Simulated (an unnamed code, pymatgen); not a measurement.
# Powder indexing, worked

The list is the powder pattern of one crystalline phase, taken with Cu Kα (mean) X-rays, λ = 1.54184 Å. It contains Zn, F and Li. Its calculated density is 3.45 g/cm³.

The pattern is calculated, not measured: kinematic powder X-ray diffraction, neutral independent atoms without anomalous dispersion, Lorentz-polarisation factor of an unpolarised beam without monochromator (pymatgen; no thermal factor). Listed are all lines between 0° and 80°.

```
2θ (°)      I
22.429  100.0
31.928   34.4
39.370    0.3
45.779   33.8
51.554   37.9
56.898   13.9
66.743   18.4
71.385   15.9
75.903    5.9
```

Q: What are the crystal system, the lattice parameters and the possible space groups?

Take 1/d² = (2 sin θ/λ)² for each line. The values are whole multiples N of one number, 0.063639 Å⁻², so the metric is cubic with N = h² + k² + l².

```
2θ (°)  1/d² (Å⁻²)   N       hkl  a = d√N (Å)
22.429     0.06364   1       100       3.9640
31.928     0.12728   2       110       3.9640
39.370     0.19092   3       111       3.9640
45.779     0.25455   4       200       3.9641
51.554     0.31820   5       210       3.9640
56.898     0.38184   6       211       3.9640
66.743     0.50911   8       220       3.9641
71.385     0.57275   9  221, 300       3.9640
75.903     0.63639  10       310       3.9640
```

Cell: a = 3.9640 Å; volume 62.3 Å³.

In the true structure no condition holds for general hkl: the lattice is primitive. The space group sets no further condition on zones or rows. Absences alone leave P23, Pm-3, P432, P-43m and Pm-3m; intensities must choose among them.

The cell's mass is ρV/1.6605 = 129 u, which 1 × LiZnF3 (129.35 u each) matches.

Structure used (LiZnF3, Pm-3m (no. 221)):

| site | atom | x | y | z |
| --- | --- | --- | --- | --- |
| 1a | Zn | 0 | 0 | 0 |
| 3d | F | 1/2 | 0 | 0 |
| 1b | Li | 1/2 | 1/2 | 1/2 |

A made-up structure: cell and coordinates come from a r2SCAN relaxation of a made-up starting structure.

What the underlying runs cost (LiZnF3), all on 4 threads of AMD EPYC 7R13 (Zen 3), shared host:

| program | run | level | atoms | k-mesh | cutoff | wall time |
| --- | --- | --- | --- | --- | --- | --- |
| pymatgen | X-ray powder pattern | – | – | – | – | 2.7 s |
| unnamed code | cell relaxation | r2SCAN | 5 | 7×7×7 | 500 eV | 11 s |

[Logs are printed without paths, hosts, clocks, repeated set-up lines and the standing remarks that a program may print on its own settings, such as how far it seeks lower states.]

[A formula made up here can match a known compound.]
